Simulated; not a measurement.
**LiVO2 in the alpha-NaFeO2 structure: Hubbard U from linear response**

Aim: a Hubbard U for V in LiVO2 in the alpha-NaFeO2 structure from linear response.

Program: an electronic-structure code. Level of theory: functionals named at each step; plane waves, U on orthogonalised atomic orbitals unless named otherwise, collinear spin, no spin–orbit coupling. Results are calculated unless marked as measured.

## 1. The structure

It takes space group R-3m (No. 166, trigonal). The conventional cell has a = 2.920 Å, b = 2.920 Å, c = 14.225 Å, α = 90.00°, β = 90.00°, γ = 120.00°. Nearest to Li lie 6 O at 2.11 Å. V has 6 O at 2.02 Å nearest. Nearest to O lie 3 V at 2.02 Å and 3 Li at 2.11 Å. alpha-NaFeO2 prototype, lattice guessed from radii. Farther neighbours and most contacts between anions are not listed.

Coordinates:

```cif
data_structure
_symmetry_space_group_name_H-M 'R-3m:H'
_symmetry_Int_Tables_number 166
_cell_length_a 2.9204
_cell_length_b 2.9204
_cell_length_c 14.2249
_cell_angle_alpha 90.000
_cell_angle_beta 90.000
_cell_angle_gamma 120.000
_cell_volume 105.07
loop_
_atom_site_label
_atom_site_type_symbol
_atom_site_symmetry_multiplicity
_atom_site_Wyckoff_symbol
_atom_site_fract_x
_atom_site_fract_y
_atom_site_fract_z
_atom_site_occupancy
Li1 Li 3 a 0.00000 0.00000 0.00000 1
V1 V 3 b 0.33333 0.66667 0.16667 1
O1 O 6 c 0.00000 0.00000 0.24469 1
```

This cell was built for the study (alpha-NaFeO2 prototype, lattice guessed from radii), not taken from an experiment; the compound need not form in this structure.

The cell was relaxed beforehand under PBEsol with U = 3.84 eV on V d, ortho-atomic projectors, D3(BJ) dispersion, from parallel moments.

## 2. The reference order

The response depends on the magnetic state, so a state is chosen first, with a typed U.

3 starts were run under PBE with U = 3.26 eV on V d, ortho-atomic projectors; the lowest per atom is taken, and its run is shown. Energies are taken at zero occupation width.

Input file input.yaml:

```yaml
crystal:
  lattice:
    - [1.460191831, 0.843042147, 4.74163959]
    - [-2.920383662, 1.686084294, 9.48327918]
    - [-1.460191831, -0.843042146, 9.48327918]
  atoms:
    - { symbol: Li, position: [0.0, 0.0, 0.0] }
    - { symbol: Li, position: [0.0, 0.5, 0.0] }
    - { symbol: V, position: [0.5, 0.0, 0.5], spin: 2.0 }
    - { symbol: V, position: [0.5, 0.5, 0.5], spin: -2.0 }
    - { symbol: O, position: [0.244686672, 0.0, 0.244686672] }
    - { symbol: O, position: [0.244686672, 0.5, 0.244686672] }
    - { symbol: O, position: [0.755313328, 0.0, 0.755313328] }
    - { symbol: O, position: [0.755313328, 0.5, 0.755313328] }
magnetization:
  spin_polarized: true
kpoints:
  mp_grid: { grid: [10, 10, 10] }
hamiltonian:
  xc: pbe
  hubbard:
    sites: [{ species: V, l: d, u_eff: 3.26 }]
    projectors: ortho-atomic
scf:
  occupations: { method: fermi_dirac, width: 0.05 }
output:
  eigenvalues: true
  write_density: true
  write_potential: true
  elf: true
  volumetric_format: npy
```

Launch:

```sh
dft run input.yaml --threads 4 --pin off --max-ram 8192MiB --backend cpu --events-out ev --progress --plain --runs-dir out
```

Numbers of over 12 decimals in the logs are rounded to 6 here.

What it wrote:

```text
basis.fft_grid_basis auto: the FFT boxes are laid along the combinations [[1, 0, 0], [-2, 1, 0], [0, -1, 1]] of the cell's own vectors, 5.032, 5.841 and 2.920 Å long. The dense box has 36×40×20 points. Along the cell's own vectors, as sized, it would have 36×72×72, 6.48 times as many. basis.fft_grid_basis: typed keeps the cell's own vectors: state it where this run's energies or levels are differenced outside the eng [...]
Engine: dft, aarch64-unknown-linux-gnu
Pseudopotentials: kind: paw
Pseudopotential: Li, paw, valence charge 3, recommended cutoff 420 eV (normal), Li.paw
Pseudopotential: V, paw, valence charge 13, recommended cutoff 420 eV (normal), V.paw
Pseudopotential: O, paw, valence charge 6, recommended cutoff 420 eV (normal), O.paw
Functional definition: PBE
  parameter kappa = 0.804
  parameter beta = 0.066725
  exchange = pbe_x(kappa = kappa, mu = beta*pi^2/3)
  correlation = pbe_c(beta = beta)
Crystal: 8 atoms, lattice volume = 70.044 Å³
Basis set: ecut = 420 eV, 1361 PW (Γ), FFT grids on a1, −2a1+a2, −a2+a3
Bands: 38, of which v1, the nominal top of the filled ones, is band 28 counted from 1 (27 counted from 0)
Symmetry: 4 space group operations
Space group: P2/m (ITA 10), of the structure as read, at distance tolerance 4.1e-5 Å
Magnetic group: BNS 10.49 (UNI 56), of the structure as read, at distance tolerance 4.1e-5 Å
k-points: 312 of 1000
Non-local potential: Li, projectors of the file, l = 0: 3, l = 1: 2, l = 2: 1
Non-local potential: V, projectors of the file, l = 0: 3, l = 1: 2, l = 2: 3, l = 3: 1
[...]
Magnetization: 0.0000 μB (28.0000 up, 28.0000 down)
Absolute magnetization: 3.9801 μB (∫|ρ↑−ρ↓|, with the PAW one-centre terms)
Spin contamination: 1.9549 ħ² per cell (⟨S²⟩ above its minimum at these occupations)
Per-site moments (μB) at R_I (Å): [(-0.00195032, 0.868504), (0.00195032, 0.868504), (1.495265, 0.832657), (-1.495265, 0.832657), (0.00398336, 0.832657), (-0.00398336, 0.832657), (0.00398336, 0.832657), (-0.00398336, 0.832657)]
Free energy (F): -8507.447789 eV
Harris-Foulkes:  -8507.447789 eV  (|F-HF|=2.65e-8)
Internal energy: -8507.447789 eV  (E = F + TS)
E sigma→0 (E₀):  -8507.447789 eV
Fermi energy:    11.354083 eV
--- Per-component energies (eV) ---
  E_band       = -543.493796
  E_kinetic    = 1423.630640
  E_local      = -3970.089007  (includes V_loc(G=0)·N_el)
  E_nonlocal   = 36.043120
  E_hartree    = 1636.544536
  E_xc         = -580.835104
  E_vxc        = -739.407610  (∫ρ·V_xc dr)
  E_hubbard    = 3.767816  (on-site DFT+U / exact-exchange correction)
  E_vhub       = -3.412628  (the Hubbard potential's part of the band-sum identity)
  E_paw        = -2901.071409  (= ΣΔE_a)
  E_vpaw       = -563.358656  (= ΣTr[D̂ρ^β])
  E_aug_tail   = 0.010511  (compensation charges beyond the density's cutoff)
  E_ewald      = -4155.448892
  E_smearing   = -0.000000  (= −TS)
  E_closure    = -0.000000  (closes the sum)
  Σ components = -8507.447789   (vs F -8507.447789, Δ=0.00e0)
--- Band table (eV; the first three rows and the last of 624) ---
  k-point 0 ↑: bands = [... 24 lower, 8.6678, 8.6906, 9.3903, 9.5862, 12.2147, 13.3109, 14.5527, 14.6696, ... 6 higher]
  k-point 1 ↑: bands = [... 24 lower, 8.4027, 8.6772, 9.6688, 9.8230, 12.3072, 13.4214, 14.3612, 14.6450, ... 6 higher]
  k-point 2 ↑: bands = [... 24 lower, 8.0359, 8.5165, 9.8496, 10.1850, 12.4721, 13.6589, 14.1856, 14.6893, ... 6 higher]
  k-point 311 ↓: bands = [... 24 lower, 8.0144, 8.1115, 9.7158, 10.0569, 12.6162, 13.1006, 14.2631, 14.6681, ... 6 higher]
Occupation matrices written to <dir>
[key lines of the parts left out:]
SCF converged after 19 iterations
```

Elapsed: 2.4 min, on 4 threads of Arm Neoverse V2, shared host; peak memory 5.9 GiB.

The column dr2 measures how far the density is from self-consistency, as an energy; F and HF (Harris–Foulkes) agree once it is small.

| start | atoms | final state | energy (meV an atom) |
| --- | --- | --- | --- |
| parallel + | 4 | ferromagnetic | 10.2 |
| compensated q=(0,1/2,1/2) +− | 8 | antiferromagnetic | 0.0 |
| compensated q=(1/2,1/2,1/2) +− | 8 | antiferromagnetic | 9.9 |

Spin moment in the sphere by atom:

```
atom  spin moment in the sphere (μB)
 Li1                            0.00
 Li2                            0.00
  V3                            1.50
  V4                           -1.50
  O5                            0.00
  O6                            0.00
  O7                            0.00
  O8                            0.00
```

Spin density of the compensated q=(0,1/2,1/2) +− start:

Spin density in the ac plane at fractional y = 0.000, with atoms of Li and V and O within 0.2 Å of it.

Values in e/Å³, 24 rows by 14 columns, each cell a mean:
```
 0.0  0.0  0.0  0.0  0.0  0.0  0.0  0.0  0.0  0.0  0.0  0.0  0.0  0.0
 0.0  0.0  0.0  0.0  0.0  0.0  0.0  0.0  0.0  0.0  0.0  0.0  0.0  0.0
 0.0  0.0  0.0  0.0  0.0  0.0  0.0  0.0  0.0  0.0  0.0  0.0  0.0  0.0
 0.0  0.0  0.0  0.0  0.0  0.0  0.0  0.0  0.0  0.0  0.0  0.0  0.0  0.0
 0.0  0.0  0.0  0.0  0.0  0.0  0.0  0.0 -0.1  0.0  0.1  0.0  0.0  0.0
 0.0  0.1  0.0  0.0  0.0  0.0  0.0  0.0  0.0  0.0  0.0  0.0  0.0  0.0
 0.0  0.1  0.1  0.1  0.0  0.0  0.0  0.0  0.0  0.0  0.0  0.0 -0.1  0.0
 0.0  0.1  0.2  0.4  0.2  0.0  0.0  0.0  0.0  0.0  0.0  0.0 -0.1 -0.1
 0.0  0.0  0.1  0.5  0.8  0.2  0.0  0.0  0.0  0.0  0.0  0.0  0.0  0.0
 0.0  0.0  0.0  0.1  0.9  1.1  0.2  0.0  0.0  0.0  0.0  0.0  0.0  0.0
 0.0  0.0  0.0  0.0  0.4  1.4  1.4  0.2  0.0  0.0  0.0  0.0  0.0  0.0
 0.0  0.0  0.0  0.0  0.1  0.6  1.9  1.7  0.4  0.1  0.0  0.0  0.0  0.0
 0.0  0.0  0.0  0.0  0.0  0.0  0.4  1.7  1.6  0.4  0.1  0.0  0.0  0.0
 0.0  0.0  0.0  0.0  0.0  0.0  0.0  0.3  1.3  1.1  0.2  0.0  0.0  0.0
 0.0  0.0  0.0  0.0  0.0  0.0  0.0  0.0  0.3  1.0  0.7  0.1  0.0  0.0
-0.1  0.0  0.0  0.0  0.0  0.0  0.0  0.0  0.0  0.3  0.6  0.3  0.0  0.0
 0.0 -0.1  0.0  0.0  0.0  0.0  0.0  0.0  0.0  0.0  0.1  0.3  0.1  0.0
 0.0  0.0 -0.1  0.0  0.0  0.0  0.0  0.0  0.0  0.0  0.0  0.1  0.1  0.1
 0.0  0.0  0.0  0.0  0.0  0.0  0.0  0.0  0.0  0.0  0.0  0.0  0.0  0.0
 0.0  0.0  0.0  0.0  0.1  0.0  0.0  0.0  0.0  0.0  0.0  0.0  0.0  0.0
 0.0  0.0  0.0  0.0  0.0  0.0  0.0  0.0  0.0  0.0  0.0  0.0  0.0  0.0
 0.0  0.0  0.0  0.0  0.0  0.0  0.0  0.0  0.0  0.0  0.0  0.0  0.0  0.0
 0.0  0.0  0.0  0.0  0.0  0.0  0.0  0.0  0.0  0.0  0.0  0.0  0.0  0.0
 0.0  0.0  0.0  0.0  0.0  0.0  0.0  0.0  0.0  0.0  0.0  0.0  0.0  0.0
```
Columns run along a (5.0 Å), rows up along c (9.6 Å). Atoms in or near the plane, at fractional coordinates: Li at (0.00, 0.00), V at (0.50, 0.50), O at (0.24, 0.24), O at (0.76, 0.76).

## 3. PBE

A run without U, to see what the plain functional makes of this start.

Input file input.yaml:

```yaml
crystal:
  lattice:
    - [1.460191831, 0.843042147, 4.74163959]
    - [-2.920383662, 1.686084294, 9.48327918]
    - [-1.460191831, -0.843042146, 9.48327918]
  atoms:
    - { symbol: Li, position: [0.0, 0.0, 0.0] }
    - { symbol: Li, position: [0.0, 0.5, 0.0] }
    - { symbol: V, position: [0.5, 0.0, 0.5], spin: 1.6 }
    - { symbol: V, position: [0.5, 0.5, 0.5], spin: -1.6 }
    - { symbol: O, position: [0.244686672, 0.0, 0.244686672] }
    - { symbol: O, position: [0.244686672, 0.5, 0.244686672] }
    - { symbol: O, position: [0.755313328, 0.0, 0.755313328] }
    - { symbol: O, position: [0.755313328, 0.5, 0.755313328] }
magnetization:
  spin_polarized: true
kpoints:
  mp_grid: { grid: [11, 11, 11] }
hamiltonian:
  xc: pbe
scf:
  occupations: { method: fermi_dirac, width: 0.05 }
output:
  eigenvalues: true
```

What it wrote:

```text
[...]
Crystal: 8 atoms, lattice volume = 70.044 Å³
Basis set: ecut = 420 eV, 1361 PW (Γ), FFT grids on a1, a2−a3, −2a1+a3
Bands: 38, of which v1, the nominal top of the filled ones, is band 28 counted from 1 (27 counted from 0)
Symmetry: 4 space group operations
[...]
k-points: 366 of 1331
[...]
Starting moments: Σ|m| = 3.2 μB on 2 of 8 sites
[...]
SCF iter   1: F=—  HF=-8511.076407 eV  |F-HF|=—  |Δ(HF+E_count)|=         —  Δρ=4.23e-2 (↑4.23e-2 ↓4.23e-2)  dr2=3.11e0  dr2_m=2.85e-1  M=0.000 μB ∫|m|=3.417 μB  β_m=0.30  ethr=3.10e-3  ⟨swp⟩=5.4  Hψ=47043  notcnv=0  defer=64
[...]
SCF iter  12: F=-8511.857844 eV  HF=-8511.857844 eV  |F-HF|=6.48e-9  |Δ(HF+E_count)|=   2.86e-9  Δρ=1.98e-6 (↑1.98e-6 ↓1.98e-6)  dr2=9.09e-9  dr2_m=2.03e-10  M=0.000 μB ∫|m|=3.424 μB  ethr=7.70e-11  ⟨swp⟩=7.1  Hψ=49308  notcnv=0
SCF 1 converged in 12 iterations: F = -8511.857844 eV  dr2 = 9.09e-9
[...]
SCF converged after 12 iterations
Magnetization: 0.0000 μB (28.0000 up, 28.0000 down)
Absolute magnetization: 3.4317 μB (∫|ρ↑−ρ↓|, with the PAW one-centre terms)
[...]
Per-site moments (μB) at R_I (Å): [(-0.0011133, 0.868504), (0.0011133, 0.868504), (1.274600, 0.832657), (-1.274600, 0.832657), (0.00265458, 0.832657), (-0.00265458, 0.832657), (0.00265458, 0.832657), (-0.00265458, 0.832657)]
Free energy (F): -8511.857844 eV
[...]
Internal energy: -8511.819988 eV  (E = F + TS)
E sigma→0 (E₀):  -8511.838916 eV
Entropy (-TS):   -0.037856 eV (-4.732 meV/atom)
Fermi energy:    11.642446 eV
[...]
--- Band table (eV; the first three rows and the last of 732) ---
  k-point 0 ↑: bands = [... 24 lower, 8.4504, 8.4663, 10.5102, 11.2573, 11.6660, 12.4852, 13.5795, 13.6134, ... 6 higher]
  k-point 1 ↑: bands = [... 24 lower, 8.3000, 8.4564, 10.7579, 11.3106, 11.7102, 12.5832, 13.4884, 13.5625, ... 6 higher]
  k-point 2 ↑: bands = [... 24 lower, 7.9743, 8.3692, 11.2198, 11.3797, 11.7302, 12.8690, 13.3987, 13.4517, ... 6 higher]
  k-point 365 ↓: bands = [... 24 lower, 8.3536, 8.3677, 10.8093, 11.2733, 11.7266, 12.5425, 13.5444, 13.5541, ... 6 higher]
```

It took 22 s on 4 threads; peak memory 1.3 GiB; 85 s of CPU time.

This step gave:

```yaml
magnetization: 0 μB
final_state: antiferromagnetic
largest_moment: 1.275 μB
```

## 4. PBE, one cell

The cheapest recipe shifts the site in the one cell.

Edit input.yaml of step 3 so:

```diff
@@ -17,5 +17,8 @@
 kpoints:
-  mp_grid: { grid: [11, 11, 11] }
+  mp_grid: { grid: [7, 7, 7] }
 hamiltonian:
   xc: pbe
+  hubbard:
+    sites: [{ species: V, l: d, u_eff: linear-response }]
+    projectors: ortho-atomic
 scf:
```

What it wrote:

```text
[...]
davidson cushion auto → off  (block headroom 10 ≥ Hubbard manifold empty extent 7; pin scf.eigensolver.cushion to override)
LR-U cycle 1: input U_eff = [0.000, 0.000] eV
Crystal: 8 atoms, lattice volume = 70.044 Å³
Basis set: ecut = 420 eV, 1361 PW (Γ), FFT grids on a1, a2−a3, −2a1+a3
Bands: 38, of which v1, the nominal top of the filled ones, is band 28 counted from 1 (27 counted from 0)
Symmetry: 4 space group operations
[...]
k-points: 100 of 343
[...]
Starting moments: Σ|m| = 3.2 μB on 2 of 8 sites
[...]
SCF iter  19: F=-8511.860254 eV  HF=-8511.860254 eV  |F-HF|=3.64e-12  |Δ(HF+E_count)|=  9.09e-12  Δρ=7.11e-8 (↑7.11e-8 ↓7.11e-8)  dr2=8.37e-12  dr2_m=8.35e-13  M=0.000 μB ∫|m|=3.426 μB  ethr=1.00e-12  ⟨swp⟩=3.0  Hψ=6773  notcnv=0
SCF 1 converged in 19 iterations: F = -8511.860254 eV  dr2 = 8.37e-12
[...]
SCF 2 converged in 13 iterations: F = -8511.816337 eV  dr2 = 6.35e-12
[...]
SCF 3 converged in 11 iterations: F = -8511.904192 eV  dr2 = 8.74e-12
[...]
LR-U cycle 1: largest |computed − input| of the U and V asked for = 5.9976 eV
LR-U result after 1 cycle(s), on one cell, whose images are shifted too, at d_alpha = 0.0125 eV:
  orbit [2]: n₀ = 3.5142, χ₀ = -1.0106 eV⁻¹, χ = -0.1400 eV⁻¹, U = 5.998 eV, projected Ū = 5.998 eV over the magnetic orbit of site 2 (written back: yes)
[...]
Signs of the perturbation — the screened responses to the two lie 0.01 % off their mean on orbit [2]
[...]
SCF 4 converged in 36 iterations: F = -8504.462602 eV  dr2 = 3.20e-9
Symmetry: 2 space group operations
k-points: 172 of 343
[...]
SCF converged after 36 iterations
an eigenvalue changed by more than its tolerance at an iteration that met the thresholds in force, so the SCF went on 1 time: the last check found none over its tolerance
Magnetization: 0.0000 μB (28.0000 up, 28.0000 down)
Absolute magnetization: 4.0941 μB (∫|ρ↑−ρ↓|, with the PAW one-centre terms)
[...]
Per-site moments (μB) at R_I (Å): [(-0.00224819, 0.868504), (0.00224819, 0.868504), (1.548841, 0.832657), (-1.548841, 0.832657), (0.0041634, 0.832657), (-0.0041634, 0.832657), (0.0041634, 0.832657), (-0.0041634, 0.832657)]
Free energy (F): -8504.462602 eV
[...]
Internal energy: -8504.462602 eV  (E = F + TS)
E sigma→0 (E₀):  -8504.462602 eV
Fermi energy:    11.356860 eV
[...]
--- Band table (eV; the first three rows and the last of 200) ---
  k-point 0 ↑: bands = [... 24 lower, 8.4655, 8.7763, 8.8158, 8.8323, 13.0262, 14.1169, 14.9565, 15.1690, ... 6 higher]
  k-point 1 ↑: bands = [... 24 lower, 8.1780, 8.7416, 8.9469, 9.2708, 13.1764, 14.3225, 14.6127, 15.1092, ... 6 higher]
  k-point 2 ↑: bands = [... 24 lower, 7.8864, 8.1628, 8.9927, 9.4801, 13.3372, 14.5353, 14.6529, 15.0690, ... 6 higher]
  k-point 99 ↓: bands = [... 24 lower, 8.4227, 8.5461, 8.7204, 8.7357, 13.1509, 14.1361, 14.8561, 15.0260, ... 6 higher]
Occupation matrices written to <dir>
```

Wall time 90 s (4 threads); peak memory 2.5 GiB.

The response of each shell:

| site | electrons | χ₀ (1/eV) | χ (1/eV) | U (eV) |
| --- | --- | --- | --- | --- |
| V3 | 3.514 | -1.011 | -0.1400 | 6.00 |
| V4 | 3.514 | -1.011 | -0.1400 | 6.00 |

For V3 the on-site elements alone give 1/χ₀ − 1/χ = 6.15 eV, the inverses of the full matrices 5.22 eV, and the program reports 6.00 eV, after an interpolation towards a dense mesh that it makes on unshifted meshes and on single cells of several shells. The state, moments and gap printed next belong to the closing SCF at this U.

This step gave:

```yaml
magnetization: 0 μB
final_state: antiferromagnetic
largest_moment: 1.549 μB
```

U on V is 6.00 eV. All images of the site are shifted together here, so the value is not converged.

## 5. PBE, q-mesh 3×2×4

A mesh of wavevectors stands for a supercell in which the shifted site is farther from its images.

Edit input.yaml of step 4 so:

```diff
@@ -17,3 +17,3 @@
 kpoints:
-  mp_grid: { grid: [7, 7, 7] }
+  mp_grid: { grid: [9, 8, 8] }
 hamiltonian:
@@ -23,2 +23,3 @@
     projectors: ortho-atomic
+    lr: { qmesh: [3, 2, 4] }
 scf:
```

What it wrote:

```text
basis.fft_grid_basis auto: the FFT boxes are laid along the combinations [[1, 0, 0], [0, 1, -1], [-2, 0, 1]] of the cell's own vectors, 5.032, 2.920 and 5.058 Å long. The dense box has 36×20×36 points. Along the cell's own vectors, as sized, it would have 36×72×72, 7.20 times as many. basis.fft_grid_basis: typed keeps the cell's own vectors: state it where this run's energies or levels are differenced outside the engine with another run's, or held beside a run that keeps those vectors.
Engine: dft, aarch64-unknown-linux-gnu
Pseudopotentials: kind: paw
Pseudopotential: Li, paw, valence charge 3, recommended cutoff 420 eV (normal), Li.paw
Pseudopotential: V, paw, valence charge 13, recommended cutoff 420 eV (normal), V.paw
Pseudopotential: O, paw, valence charge 6, recommended cutoff 420 eV (normal), O.paw
Functional definition: PBE
  parameter kappa = 0.804
  parameter beta = 0.066725
  exchange = pbe_x(kappa = kappa, mu = beta*pi^2/3)
  correlation = pbe_c(beta = beta)
davidson cushion auto → off  (block headroom 10 ≥ Hubbard manifold empty extent 7; pin scf.eigensolver.cushion to override)
LR-U cycle 1: input U_eff = [0.000, 0.000] eV
Crystal: 8 atoms, lattice volume = 70.044 Å³
Basis set: ecut = 420 eV, 1361 PW (Γ), FFT grids on a1, a2−a3, −2a1+a3
Bands: 38, of which v1, the nominal top of the filled ones, is band 28 counted from 1 (27 counted from 0)
Symmetry: 4 space group operations
Space group: P2/m (ITA 10), of the structure as read, at distance tolerance 4.1e-5 Å
Magnetic group: BNS 10.49 (UNI 56), of the structure as read, at distance tolerance 4.1e-5 Å
k-points: 185 of 576
Non-local potential: Li, projectors of the file, l = 0: 3, l = 1: 2, l = 2: 1
Non-local potential: V, projectors of the file, l = 0: 3, l = 1: 2, l = 2: 3, l = 3: 1
[...]
SCF iter  18: F=—  HF=-8511.852429 eV  |F-HF|=—  |Δ(HF+E_count)|=  3.27e-11  Δρ=1.67e-7 (↑1.67e-7 ↓1.67e-7)  dr2=5.46e-11  dr2_m=4.28e-12  M=0.000 μB ∫|m|=3.423 μB  β_m=0.98  ethr=1.33e-12  ⟨swp⟩=3.0  Hψ=13063  notcnv=0
SCF iter  19: F=—  HF=-8511.852429 eV  |F-HF|=—  |Δ(HF+E_count)|=    0.00e0  Δρ=9.89e-8 (↑9.89e-8 ↓9.89e-8)  dr2=2.32e-11  dr2_m=3.30e-13  M=0.000 μB ∫|m|=3.423 μB  β_m=0.99  ethr=1.00e-12  ⟨swp⟩=2.0  Hψ=12358  notcnv=0
SCF iter  20: F=-8511.852429 eV  HF=-8511.852429 eV  |F-HF|=7.28e-12  |Δ(HF+E_count)|=    0.00e0  Δρ=4.38e-8 (↑4.38e-8 ↓4.38e-8)  dr2=4.19e-12  dr2_m=1.61e-13  M=0.000 μB ∫|m|=3.423 μB  ethr=1.00e-12  ⟨swp⟩=2.0  Hψ=12356  notcnv=0
SCF 1 converged in 20 iterations: F = -8511.852429 eV  dr2 = 4.19e-12
[...]
LR-U reference ψ shed before the perturbed-orbit SCFs — 0.29 GiB of wavefunction and exchange-operator storage released
NSCF: frozen V_eff on 185 k-points
NSCF: frozen V_eff on 1152 k-points
DFPT response loops at q = (0, 0, 0.25) (fractional): preconditioner auto → Kerker (q_TF=auto, 2.628 Å⁻¹) (partly filled bands, converged f_vac=0.000); β = 1.00, the filter's whole step (`scf.mixing.beta` (0.30) is not read by the response loops under this deck's `scf.mixing.preconditioner`; to damp them name `kerker` or `kerker_dos`, under which they read `scf.mixing.beta`, and type it under 1.00, their step now; both keys bind the ground state too); Broyden in place of MSR1
NSCF: frozen V_eff on 1152 k-points
DFPT response loops at q = (0.333333, 0, 0.25) (fractional): mixed as the last ones told, above
NSCF: frozen V_eff on 1152 k-points
DFPT response loops at q = (0.333333, 0, -0.25) (fractional): mixed as the last ones told, above
NSCF: frozen V_eff on 720 k-points
DFPT response loops at q = (0.333333, 0, 0) (fractional): mixed as the last ones told, above
NSCF: frozen V_eff on 720 k-points
DFPT response loops at q = (0.333333, 0, -0.5) (fractional): mixed as the last ones told, above
NSCF: frozen V_eff on 720 k-points
DFPT response loops at q = (0.333333, -0.5, 0) (fractional): mixed as the last ones told, above
```

The job ended after 13 min (4 threads; peak memory 4.7 GiB).

The run was stopped unfinished when the time set aside for it ran out, so what it printed is not taken as a result.

(Continued in part 2 of 2.)

[Logs and program files are shortened in this print: banners, set-up blocks, solver, clock and traceback lines can be left out without a mark of their own.]

[Logs are printed without paths, hosts, clocks, repeated set-up lines and the standing remarks that a program may print on its own settings, such as how far it seeks lower states.]

[Hosts, paths, dates, database ids (printed as entryN), source tags and the programs' standing remarks are cut or masked in the printed files.]

[Where a cell is said to come from a database of computed structures, the database is the Materials Project.]
